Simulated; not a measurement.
# Semiconductor nanowires of 26 atoms a period along [111], material by material

Wires of one size are cut from different diamond and zincblende crystals. How do their gaps compare?

How it was computed: unnamed code, plane waves with PAW datasets (set soft 1), Fermi-Dirac smearing of 0.05 eV. Wires are cut about an axis along [111], dangling bonds closed with hydrogen, and relaxed under PBE with 6.8 Å of vacuum; other levels run at the PBE atoms. d = 2√(nΩ/πc) with Ω = a³/8.

Results:

```
material  a (Å)  d (Å)  hydrogen atoms  gap PBE (eV)  r2SCAN  electron mass (mₑ)
     GaP   5.51    8.5              30          3.06    3.40                1.11
    AlAs   5.73    8.9              30          3.14       -                1.37
    GaAs   5.75    8.9              30          2.64    3.03                0.68
      Ge   5.76    8.9              30          2.43    2.78                0.62
    InAs   6.19    9.6              30          2.11    2.50                0.46
    GaSb   6.21    9.6              30          2.08    2.39                0.53
    InSb   6.63   10.2              30          1.86    2.20                0.41
      Sn   6.65   10.3              30          1.55    1.85                0.27
```

**Reading.** The PBE gap runs from 1.55 eV (Sn) to 3.14 eV (AlAs); over these 8 materials gap and lattice constant correlate by −0.93.

What the numbers leave out: Wires this thin are far from the bulk. Spin-orbit coupling is left out; wires with gaps under 0.35 eV are not listed. Masses are read at the lowest conduction point, which may lie off Γ or on a nearly flat band. On hydrogen-closed diamond the lowest empty states may lie outside the wire. Plain hydrogen on a compound's surface is a simple closure: it may leave surface states that shrink the gap. Kohn-Sham gaps, no excitons. Runs on some systems are kept out of this data set and are not in the table, so it may lack members of the series.

Measured cost of this study's runs, whether or not they are used above (56 atoms), on shared hosts:

| run | level | formula | k-mesh | cutoff | hardware | runs | wall time |
| --- | --- | --- | --- | --- | --- | --- | --- |
| cell relaxation | PBE | various | 1×1×7 to 1×1×9 | 420 eV | 4 threads of Arm Neoverse V1 | 5 | 12 to 27 min each |
| SCF, bands and DOS | PBE | various | 1×1×7 to 1×1×9 | 420 eV | 4 threads of Arm Neoverse V1 | 5 | 21 to 71 min each |
| SCF and bands | r2SCAN | various | 1×1×6 to 1×1×7 | 500 eV | 4 threads of Arm Neoverse V1 | 5 | 35 min to 1.8 h each |
| cell relaxation | PBE | Al13As13H30; Ga13Sb13H30 | 1×1×8 to 1×1×9 | 420 eV | 8 threads of Arm Neoverse V2 | 2 | 6.6 to 8.3 min each |
| SCF, bands and DOS | PBE | Al13As13H30; Ga13Sb13H30 | 1×1×8 to 1×1×9 | 420 eV | 8 threads of Arm Neoverse V2 | 2 | 16 to 27 min each |
| cell relaxation | PBE | In13As13H30 | 1×1×8 | 420 eV | 4 threads of Arm Neoverse V2 | 1 | 17 min |
| SCF, bands and DOS | PBE | In13As13H30 | 1×1×8 | 420 eV | 4 threads of Arm Neoverse V2 | 1 | 50 min |
| SCF and bands | r2SCAN | In13As13H30 | 1×1×6 | 500 eV | 4 threads of Arm Neoverse V2 | 1 | 67 min |
| SCF and bands | r2SCAN | Ga13Sb13H30 | 1×1×6 | 500 eV | 8 threads of Arm Neoverse V2 | 1 | 41 min |

[Logs are printed without paths, hosts, clocks, repeated set-up lines and the standing remarks that a program may print on its own settings, such as how far it seeks lower states.]
